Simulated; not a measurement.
**The 1T-PtTe2 bilayer (AA) under a gate**

How does the 1T-PtTe2 bilayer (AA) take up charge from its gate?

Calculated with an electronic-structure code; plane-wave DFT, PBE-D3(BJ), built-in PAW.

Most raw output is cut from this account.

**1. The structure**

The cell holds 6 atoms: 4 Te and 2 Pt. Its edges and angles: a = 4.020 Å, b = 4.020 Å, c = 47.397 Å, α = 90.0°, β = 90.0°, γ = 120.0°. Regions: layer 1: 1T-PtTe2, 3 atoms (2 Te and 1 Pt); layer 2: 1T-PtTe2, 3 atoms (2 Te and 1 Pt). Vacuum lies along c.

**2. Relaxing the slab**

The starting cell is a guess, so the in-plane lattice and the atoms are relaxed first, with the slab cut off from its images along the normal.

Input file input.yaml:

```yaml
crystal:
  lattice:
    - [4.02, 0.0, 0.0]
    - [-2.01, 3.4814221232, 0.0]
    - [0.0, 0.0, 47.3966535508]
  atoms:
    - { symbol: Te, position: [0.6666666667, 0.3333333333, 0.4135313051] }
    - { symbol: Pt, position: [0.0, 0.0, 0.4393593604] }
    - { symbol: Te, position: [0.3333333333, 0.6666666667, 0.4651874157] }
    - { symbol: Te, position: [0.6666666667, 0.3333333333, 0.5348125843] }
    - { symbol: Pt, position: [0.0, 0.0, 0.5606406396] }
    - { symbol: Te, position: [0.3333333333, 0.6666666667, 0.5864686949] }
  periodic: [true, true, false]
kpoints:
  mp_grid: { grid: [12, 12, 1] }
hamiltonian:
  xc: pbe
  dispersion: d3bj
scf:
  occupations: { method: fermi_dirac, width: 0.05 }
  convergence: { dr2_threshold: 1.0e-09 }
relax:
  f_tol: 0.004
  max_steps: 90
  cell: {}
output:
  write_potential: true
  write_density: true
  volumetric_format: npy
```

Command:

```bash
> dft run input.yaml --threads 4 --pin off --max-ram 16384MiB --backend cpu --events-out ev --progress --plain --runs-dir out
```

The job ended after 84 s (4 threads of Arm Neoverse V2, shared host; peak memory 1.6 GiB; 5.3 min of CPU time).

The steps of the relaxation:

```tsv
step	energy less that of the first step (eV)	largest force component (eV/Å)	volume (Å³)
1	0.0000	2.0078	663.33
2	-0.6100	0.3803	671.02
3	-0.7627	0.1976	657.14
4	-0.7635	0.2747	657.07
5	-0.7811	0.0240	659.71
6	-0.7812	0.0089	659.89
7	-0.7812	0.0000	659.76
8*	-0.7810	0.0000	659.76
```

Relaxation steps marked * repeat the geometry before them on a plane-wave basis chosen anew for their cell, so energy and pressure can jump there.

Forces are held to the 12 operations that the run works with; a distortion that breaks them can't arise in this run.

```tsv
cell as run	before	after	change
a (Å)	4.020	4.009	-0.3 %
b (Å)	4.020	4.009	-0.3 %
```

The atoms that moved most (Å, along periodic axes as changes of fractional coordinates times the final cell, across vacuum about the mean position):

```tsv
atom	dx	dy	dz	length
Te4	0.000	0.000	-0.433	0.433
Te3	0.000	0.000	0.433	0.433
Pt5	0.000	0.000	-0.299	0.299
Pt2	0.000	0.000	0.299	0.299
Te1	0.000	0.000	0.111	0.111
Te6	0.000	0.000	-0.111	0.111
```

The relaxed structure:

```xyz
6
Lattice="4.0092 0.0000 0.0000 -2.0046 3.4720 0.0000 0.0000 0.0000 47.3967" Properties=species:S:1:pos:R:3
Te    2.0046    1.1573   19.7106
Pt    0.0000    0.0000   21.1230
Te    0.0000    2.3147   22.4812
Te    2.0046    1.1573   24.9154
Pt    0.0000    0.0000   26.2737
Te    0.0000    2.3147   27.6861
```

This step gave:

```
energy at zero smearing : -52970.7099 eV
```

The lattice constant a goes from 4.020 to 4.009 Å.

**3. Gated layer, added electrons 0, start network**

The slab is cut off from its images along the normal. A charged sheet stands for each gate, the layer takes the opposite charge, and a barrier ahead of the sheet keeps electrons from leaking to it. The uncharged case sets the zero; a dense mesh is needed because few carriers fill a small part of the zone.

The cell differs from the one that the last finished run ended in (c 47.397 → 46.175 Å).

Input file input.yaml:

```yaml
crystal:
  lattice:
    - [4.0091514137, 0.0, 0.0]
    - [-2.0045757068, 3.4720269719, 0.0]
    - [0.0, 0.0, 46.1754488008]
  atoms:
    - { symbol: Te, position: [0.6666666667, 0.3333333333, 0.4136397262] }
    - { symbol: Pt, position: [0.0, 0.0, 0.4442262848] }
    - { symbol: Te, position: [0.3333333333, 0.6666666667, 0.4736417273] }
    - { symbol: Te, position: [0.6666666667, 0.3333333333, 0.5263582727] }
    - { symbol: Pt, position: [0.0, 0.0, 0.5557737152] }
    - { symbol: Te, position: [0.3333333333, 0.6666666667, 0.5863602738] }
  periodic: [true, true, false]
  symmetry: { detect: true }
kpoints:
  mp_grid: { grid: [42, 42, 1] }
  band_path:
    path: [[0, 0, 0], [0.5, 0, 0], [0.33333333, 0.33333333, 0], [0, 0, 0]]
    npoints: 16
hamiltonian:
  xc: pbe
  dispersion: d3bj
scf:
  occupations: { method: fermi_dirac, width: 0.02585 }
  convergence: { dr2_threshold: 1.0e-10 }
output:
  forces: true
  eigenvalues: true
  dos: { projected: true, e_range: [-3, 3], de: 0.01 }
  write_potential: true
  write_density: true
  volumetric_format: npy
  elf: true
external_charges:
  - { charge: 0, barrier: 10, axis: 3, height: 30.575, sigma: 0.25 }
```

The job ended after 5.3 min (4 threads; peak memory 4.1 GiB; 21 min of CPU time).

This step gave:

* energy at zero smearing: -52970.7009 eV
* potential beyond the upper barrier and gate, less the barrier, from the Fermi level: 4.162 eV

Running mean over a fixed 2.7 Å (it still follows the layers) of the planar mean; beyond a gate it holds the 10 eV model barrier. Table of electron's electrostatic potential energy less the Fermi level by z:

```tsv
z (Å)	electron's electrostatic potential energy less the Fermi level (eV)
4	4.24
5	4.24
6	4.24
7	4.24
8	4.24
9	4.24
10	4.24
11	4.24
12	4.24
13	4.24
14	4.24
15	4.23
16	4.17
17	3.31
18	1.41
19	-2.73
20	-6.52
21	-6.61
22	-3.44
23	-1.09
24	-2.81
25	-6.38
26	-6.69
27	-3.67
28	0.952
29	2.98
30	6.98
31	10.7
32	13.9
33	14.2
34	14.2
35	14.2
36	14.2
37	14.2
38	14.2
39	14.2
40	14.2
41	14.2
42	14.2
```

The density of states has structure finer than the step of the table below, so its rows give means over 0.1 eV, whole bins alone (the curve runs from -3 to 1.99 eV). Peaks (eV: height): -2.91: 7.88, -2.55: 6.78, -2.13: 10.5, -1.47: 7.46, 0.80: 11.6, 0.83: 11.7, 1.80: 7.18.

Density of states against energy, zero at the Fermi level; means over each step:

```tsv
energy (eV)	density of states (states/eV a cell)
-2.9	6.20
-2.8	5.27
-2.7	4.47
-2.6	5.05
-2.5	4.86
-2.4	5.12
-2.3	4.50
-2.2	5.16
-2.1	7.59
-2.0	4.08
-1.9	3.93
-1.8	3.95
-1.7	4.15
-1.6	5.10
-1.5	5.16
-1.4	5.37
-1.3	4.10
-1.2	3.16
-1.1	2.88
-1.0	2.84
-0.9	2.14
-0.8	2.55
-0.7	1.96
-0.6	2.98
-0.5	1.15
-0.4	0.459
-0.3	0.333
-0.2	0.284
-0.1	0.435
0.0	2.41
0.1	3.82
0.2	5.10
0.3	3.98
0.4	3.59
0.5	3.14
0.6	4.04
0.7	3.30
0.8	7.83
0.9	2.35
1.0	2.51
1.1	3.29
1.2	4.87
1.3	5.31
1.4	4.29
1.5	3.89
1.6	4.56
1.7	5.35
1.8	5.13
1.9	2.09
```

Projected DOS per atom over height of the atomic layer and energy from the Fermi level. Layers: Te Pt Te Te Pt Te from below.

Values in states/eV, 22 rows by 6 columns, each cell a mean:
```
0.46 0.30 0.60 0.60 0.30 0.46
0.80 0.51 1.15 1.15 0.51 0.79
0.66 0.46 0.92 0.92 0.46 0.67
0.74 0.51 0.92 0.92 0.52 0.74
0.46 0.30 0.46 0.46 0.30 0.46
1.05 0.67 0.78 0.78 0.67 1.05
0.68 0.49 0.50 0.50 0.49 0.68
0.91 0.60 0.55 0.55 0.60 0.91
0.73 0.52 0.41 0.41 0.52 0.73
0.09 0.03 0.05 0.05 0.03 0.09
0.12 0.03 0.07 0.07 0.03 0.12
0.62 0.10 0.42 0.42 0.10 0.62
0.59 0.12 0.40 0.40 0.12 0.59
0.70 0.18 0.55 0.55 0.19 0.70
0.92 0.32 0.78 0.77 0.32 0.92
1.15 0.48 0.95 0.95 0.48 1.15
0.79 0.52 0.66 0.66 0.52 0.79
0.86 0.68 0.68 0.68 0.68 0.86
1.13 0.85 0.80 0.80 0.85 1.13
0.84 0.89 0.69 0.69 0.89 0.84
0.69 1.00 0.65 0.65 1.00 0.69
0.80 1.18 0.76 0.76 1.19 0.80
```
Columns: height of the atomic layer (Å) from 19.1 to 27.1 (not evenly spaced); rows upwards: energy from the Fermi level (eV) from -2.98 to 1.97.

Electronic bands along the path, in eV, zero at the Fermi level:

```tsv
point	band 47	band 48	band 49	band 50	band 51	band 52	band 53	band 54
Γ	-0.99	-0.53	-0.53	0.30	1.33	1.33	1.98	1.98
halfway	-1.67	-1.55	-1.16	-0.58	-0.02	0.86	1.32	1.80
M	-3.09	-2.75	-2.47	-1.48	0.58	0.86	1.48	1.98
halfway	-2.81	-2.44	-2.08	-1.63	0.38	0.62	0.88	1.80
K	-2.59	-2.59	-2.02	-2.02	0.03	0.03	1.51	1.51
halfway	-1.70	-1.62	-1.42	-0.76	0.40	0.66	0.72	1.79
Γ	-0.99	-0.53	-0.53	0.30	1.33	1.33	1.98	1.98
```

Electrostatic potential energy in the ca plane at fractional y = 0.000, with atoms of Pt within 0.2 Å of it. With pseudopotentials it is smooth inside the atoms' cores, unlike the true potential.

Ten even steps from '0' (-69 eV) to '9' (0 eV), each cell a mean:
```
99999999999999999999972000589999999830004899
99999999999999999999986214799999999863137999
99999999999999999999998778899999999987788999
99999999999999999999999999999999999999999999
99999999999999999998889999888899988899999888
99999999999999999998889999888899988899999888
99999999999999999998889999988999998899999889
99999999999999999999999888999999999998889999
99999999999999999999997546899999999985468999
99999999999999999999983001699999999850015899
99999999999999999999971000489999999720003899
```
Columns run along c (16.0 Å, from fractional 0.26 to 0.60 of the cell; values clipped at the 3rd and 97th percentile), rows up along a (4.0 Å). Atoms in or near the plane, at fractional coordinates: Pt at (0.44, 0.00), Pt at (0.56, 0.00).

ELF in the ca plane at fractional y = 0.000, with atoms of Pt within 0.2 Å of it. It is the smooth field of the valence electrons, not physical close to the nuclei.

Values, 6 rows by 16 columns, each cell a mean:
```
0.00 0.00 0.00 0.00 0.00 0.01 0.07 0.27 0.57 0.46 0.19 0.04 0.24 0.53 0.51 0.23
0.00 0.00 0.00 0.00 0.01 0.10 0.34 0.43 0.33 0.36 0.36 0.16 0.40 0.34 0.34 0.44
0.00 0.00 0.00 0.00 0.03 0.31 0.64 0.52 0.29 0.39 0.50 0.34 0.51 0.33 0.35 0.55
0.00 0.00 0.00 0.00 0.03 0.26 0.60 0.53 0.30 0.40 0.49 0.31 0.51 0.34 0.36 0.55
0.00 0.00 0.00 0.00 0.01 0.06 0.23 0.36 0.38 0.36 0.29 0.11 0.33 0.37 0.36 0.35
0.00 0.00 0.00 0.00 0.00 0.01 0.05 0.28 0.63 0.52 0.18 0.03 0.24 0.59 0.57 0.22
```
Columns run along c (16.0 Å, from fractional 0.26 to 0.60 of the cell), rows up along a (4.0 Å). Atoms in or near the plane, at fractional coordinates: Pt at (0.44, 0.00), Pt at (0.56, 0.00).

Valence density in the ca plane at fractional y = 0.000, with atoms of Pt within 0.2 Å of it. It is the smooth field of the valence electrons, not physical close to the nuclei.

Ten steps, logarithmic in the rise over the least value, from '0' (0 e/Å³) to '9' (11 e/Å³), each cell a mean:
```
00000000000000000001247998631000012479986310
00000000000000000001235776421100011357774211
00000000000000000011223444321111112234443221
00000000000000000112222222222211122222222222
00000000000000000122222212222221222222122222
00000000000000000122222112222221222222122222
00000000000000000112222222222211122222222222
00000000000000000011223333222111112223332221
00000000000000000001234665321100012245654211
00000000000000000001236897521000012368985311
00000000000000000001248999631000012479997310
```
Columns run along c (16.0 Å, from fractional 0.26 to 0.60 of the cell), rows up along a (4.0 Å). Atoms in or near the plane, at fractional coordinates: Pt at (0.44, 0.00), Pt at (0.56, 0.00).

There is no gap.

**4. Gated layer, added electrons 1×10¹³ per cm²**

Edit input.yaml of step 3 so:

```diff
@@ -14,2 +14,3 @@
   symmetry: { detect: true }
+total_charge: -0.01392
 kpoints:
@@ -28,3 +29,2 @@
   eigenvalues: true
-  dos: { projected: true, e_range: [-3, 3], de: 0.01 }
   write_potential: true
@@ -32,4 +32,4 @@
   volumetric_format: npy
-  elf: true
 external_charges:
   - { charge: 0, barrier: 10, axis: 3, height: 30.575, sigma: 0.25 }
+  - { charge: 0.01392, axis: 3, height: 32.075, sigma: 0.5 }
```

Elapsed: 5.6 min, on 4 threads; peak memory 4.2 GiB; 22 min of CPU time.

Numbers from this step:

| Item | Value |
| --- | --- |
| energy at zero smearing | -52970.7544 eV |
| potential beyond the upper barrier and gate, less the barrier, from the Fermi level | 3.491 eV |

The electronic bands at the labelled points (eV, zero at the Fermi level):

```tsv
point	band 47	band 48	band 49	band 50	band 51	band 52	band 53	band 54
Γ	-0.99	-0.54	-0.54	0.29	1.33	1.33	1.97	1.97
halfway	-1.67	-1.55	-1.17	-0.59	-0.02	0.86	1.31	1.80
M	-3.09	-2.75	-2.47	-1.48	0.57	0.85	1.47	1.97
halfway	-2.81	-2.44	-2.09	-1.64	0.38	0.61	0.87	1.80
K	-2.59	-2.59	-2.03	-2.02	0.02	0.03	1.50	1.50
halfway	-1.70	-1.63	-1.42	-0.77	0.40	0.65	0.71	1.78
Γ	-0.99	-0.54	-0.54	0.29	1.33	1.33	1.97	1.97
```

Against the uncharged case this takes +0.67 V.

**5. Gated layer, added electrons 3×10¹³ per cm²**

Edit input.yaml of step 4 so:

```diff
@@ -14,3 +14,3 @@
   symmetry: { detect: true }
-total_charge: -0.01392
+total_charge: -0.04176
 kpoints:
@@ -34,2 +34,2 @@
   - { charge: 0, barrier: 10, axis: 3, height: 30.575, sigma: 0.25 }
-  - { charge: 0.01392, axis: 3, height: 32.075, sigma: 0.5 }
+  - { charge: 0.04176, axis: 3, height: 32.075, sigma: 0.5 }
```

The job ended after 6.1 min (4 threads; peak memory 4.2 GiB).

Electronic bands along the path, in eV, zero at the Fermi level:

```tsv
point	band 47	band 48	band 49	band 50	band 51	band 52	band 53	band 54
Γ	-0.99	-0.54	-0.54	0.27	1.32	1.32	1.97	1.97
halfway	-1.68	-1.57	-1.17	-0.61	-0.03	0.85	1.30	1.79
M	-3.10	-2.77	-2.48	-1.49	0.56	0.85	1.46	1.97
halfway	-2.81	-2.46	-2.10	-1.64	0.37	0.60	0.86	1.78
K	-2.59	-2.59	-2.05	-2.02	0.00	0.03	1.49	1.49
halfway	-1.71	-1.64	-1.43	-0.78	0.39	0.64	0.70	1.78
Γ	-0.99	-0.54	-0.54	0.27	1.32	1.32	1.97	1.97
```

Against the uncharged case this takes +1.99 V.

**6. Gated layer, added electrons 6×10¹³ per cm²**

Edit input.yaml of step 5 so:

```diff
@@ -14,3 +14,3 @@
   symmetry: { detect: true }
-total_charge: -0.04176
+total_charge: -0.083519
 kpoints:
@@ -34,2 +34,2 @@
   - { charge: 0, barrier: 10, axis: 3, height: 30.575, sigma: 0.25 }
-  - { charge: 0.04176, axis: 3, height: 32.075, sigma: 0.5 }
+  - { charge: 0.083519, axis: 3, height: 32.075, sigma: 0.5 }
```

It took 4.7 min on 4 threads; peak memory 4.2 GiB; 19 min of CPU time.

Against the uncharged case this takes +3.94 V.

**7. Gated layer, added electrons 10×10¹³ per cm²**

Edit input.yaml of step 6 so:

```diff
@@ -14,3 +14,3 @@
   symmetry: { detect: true }
-total_charge: -0.083519
+total_charge: -0.139199
 kpoints:
@@ -34,2 +34,2 @@
   - { charge: 0, barrier: 10, axis: 3, height: 30.575, sigma: 0.25 }
-  - { charge: 0.083519, axis: 3, height: 32.075, sigma: 0.5 }
+  - { charge: 0.139199, axis: 3, height: 32.075, sigma: 0.5 }
```

Wall time 5.4 min (4 threads); peak memory 4.2 GiB; 21 min of CPU time.

Running mean over a fixed 2.7 Å (it still follows the layers) of the planar mean; beyond a gate it holds the 10 eV model barrier. The electron's electrostatic potential energy less the Fermi level by z:

z (Å), electron's electrostatic potential energy less the Fermi level (eV) and a bar from the least value:
```
        4       4.27 ######################
        5       4.27 ######################
        6       4.27 ######################
        7       4.27 ######################
        8       4.27 ######################
        9       4.27 ######################
       10       4.27 ######################
       11       4.27 ######################
       12       4.27 ######################
       13       4.27 ######################
       14       4.27 ######################
       15       4.27 ######################
       16       4.21 ######################
       17       3.35 ####################
       18       1.44 ################
       19      -2.70 ########
       20      -6.49 
       21      -6.59 
       22      -3.42 #######
       23      -1.09 ###########
       24      -2.83 ########
       25      -6.42 #
       26      -6.72 
       27      -3.77 ######
       28       0.52 ###############
       29       1.66 #################
       30       4.23 ######################
       31       6.32 ##########################
       32       8.23 ##############################
       33       7.88 #############################
       34       7.74 #############################
       35       7.74 #############################
       36       7.74 #############################
       37       7.74 #############################
       38       7.74 #############################
       39       7.74 #############################
       40       7.74 #############################
       41       7.74 #############################
       42       7.74 #############################
```

Against the uncharged case this takes +6.42 V.

**8. Gated layer, added electrons -1×10¹³ per cm²**

Edit input.yaml of step 7 so:

```diff
@@ -14,3 +14,3 @@
   symmetry: { detect: true }
-total_charge: -0.139199
+total_charge: 0.01392
 kpoints:
@@ -34,2 +34,2 @@
   - { charge: 0, barrier: 10, axis: 3, height: 30.575, sigma: 0.25 }
-  - { charge: 0.139199, axis: 3, height: 32.075, sigma: 0.5 }
+  - { charge: -0.01392, axis: 3, height: 32.075, sigma: 0.5 }
```

Wall time 5.1 min (4 threads); peak memory 4.1 GiB; 20 min of CPU time.

Against the uncharged case this takes -0.68 V.

**9. Gated layer, added electrons -3×10¹³ per cm²**

Edit input.yaml of step 8 so:

```diff
@@ -14,3 +14,3 @@
   symmetry: { detect: true }
-total_charge: 0.01392
+total_charge: 0.04176
 kpoints:
@@ -34,2 +34,2 @@
   - { charge: 0, barrier: 10, axis: 3, height: 30.575, sigma: 0.25 }
-  - { charge: -0.01392, axis: 3, height: 32.075, sigma: 0.5 }
+  - { charge: -0.04176, axis: 3, height: 32.075, sigma: 0.5 }
```

Elapsed: 5.4 min, on 4 threads; peak memory 4.1 GiB.

The electronic bands at the labelled points (eV, zero at the Fermi level):

```tsv
point	band 47	band 48	band 49	band 50	band 51	band 52	band 53	band 54
Γ	-0.98	-0.52	-0.52	0.32	1.34	1.34	1.99	1.99
halfway	-1.65	-1.53	-1.15	-0.54	0.01	0.87	1.34	1.81
M	-3.08	-2.72	-2.46	-1.46	0.60	0.87	1.50	1.99
halfway	-2.80	-2.42	-2.06	-1.62	0.40	0.63	0.90	1.83
K	-2.58	-2.58	-2.02	-1.99	0.04	0.06	1.52	1.53
halfway	-1.69	-1.60	-1.40	-0.74	0.42	0.67	0.75	1.80
Γ	-0.98	-0.52	-0.52	0.32	1.34	1.34	1.99	1.99
```

Against the uncharged case this takes -2.04 V.

**10. Gated layer, added electrons -6×10¹³ per cm²**

Edit input.yaml of step 9 so:

```diff
@@ -14,3 +14,3 @@
   symmetry: { detect: true }
-total_charge: 0.04176
+total_charge: 0.083519
 kpoints:
@@ -29,2 +29,3 @@
   eigenvalues: true
+  dos: { projected: true, e_range: [-3, 3], de: 0.01 }
   write_potential: true
@@ -32,4 +33,5 @@
   volumetric_format: npy
+  elf: true
 external_charges:
   - { charge: 0, barrier: 10, axis: 3, height: 30.575, sigma: 0.25 }
-  - { charge: -0.04176, axis: 3, height: 32.075, sigma: 0.5 }
+  - { charge: -0.083519, axis: 3, height: 32.075, sigma: 0.5 }
```

Run time: 5.5 min. Hardware: 4 threads; peak memory 4.1 GiB; 22 min of CPU time.

(Continued in part 2 of 2.)

[Logs are printed without paths, hosts, clocks, repeated set-up lines and the standing remarks that a program may print on its own settings, such as how far it seeks lower states.]

[Hosts, paths, dates, database ids (printed as entryN), source tags and the programs' standing remarks are cut or masked in the printed files.]

[Maps of the electrostatic potential energy from the program leave out the sawtooth potential of an applied field or a dipole correction, so their vacuum need not be flat; planar profiles and work functions include it.]
